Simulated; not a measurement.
Computed results, one entry a study.

### How settings change the result for liquid Cu at 1420 K (187 atoms)

The cell holds 187 atoms: 187 Cu. Cell: a = 13.530 Å, b = 13.530 Å, c = 13.530 Å, α = 90.0°, β = 90.0°, γ = 90.0°. 187 atoms (187 Cu) placed at random at 7.97 g/cm^3, melted at 1920 K for 20 ps at fixed volume with the EAM Cu potential (Mishin et al., Phys. Rev. B 63, 224106 (2001)). Snapshot at the end of a hold of 20 ps at 1420 K and fixed volume. The density is a measured one.

| Item | Value |
| --- | --- |
| method | Kohn-Sham DFT, PBE, PAW (set soft_2), plane waves (and 5 further levels or steps) |
| program | unnamed code |
| settings of one run | cutoff 420 eV, 1×1×1 k-mesh, Methfessel-Paxton occupations, smearing width 0.15 eV, threads 8, repeats 1×1×1 |
| cost | 8 runs, 1.7 h in all on 8 threads of Arm Neoverse V1, shared host (the runs of this entry) |
| notes | One k-point samples the zone, so gaps and level spacings can miss the band edges. At 187 atoms the run with support functions high takes roughly 6.8 times the time of plane waves (whose run also made extra analyses, so the like-for-like ratio is larger), in 33 SCF cycles against 12. 6 levels are partly filled, by over 2 % (at Γ alone), as in a metal. The pressure of a single frame lacks the kinetic term. The electron count is odd and the run has no spin polarisation, so levels at the top are partly filled by construction. Sampling is at Γ alone, for a cell whose shortest periodic width is 14 Å, which is coarse for a cell with partly filled levels. |
| free energy per atom | -6624.8757 eV/atom |
| pressure | 1.044 GPa |
| r.m.s. force component | 0.9083 eV/Å |
| wall time of the 8 DFT runs | 1.7 h |

Tightening the reference moves its forces by 0.100 % with a cutoff of 500 eV, within the tolerance. No finished run tests a denser k-mesh on its own, so convergence there is open, and in a cell without a clear gap sampling can be the largest error. Of the other numerical variants, support functions high (0.13 %) stays within 1 % of the reference; cutoff 200 eV (50 %) lies over 1 %. Among the changes of functional, dispersion, potentials or spin set against this reference, functional r2SCAN (500 eV) moves the forces most, by 75 meV/Å r.m.s. (8.3 %).

[Hosts, paths, dates, database ids (printed as entryN), source tags and the programs' standing remarks are cut or masked in the printed files.]
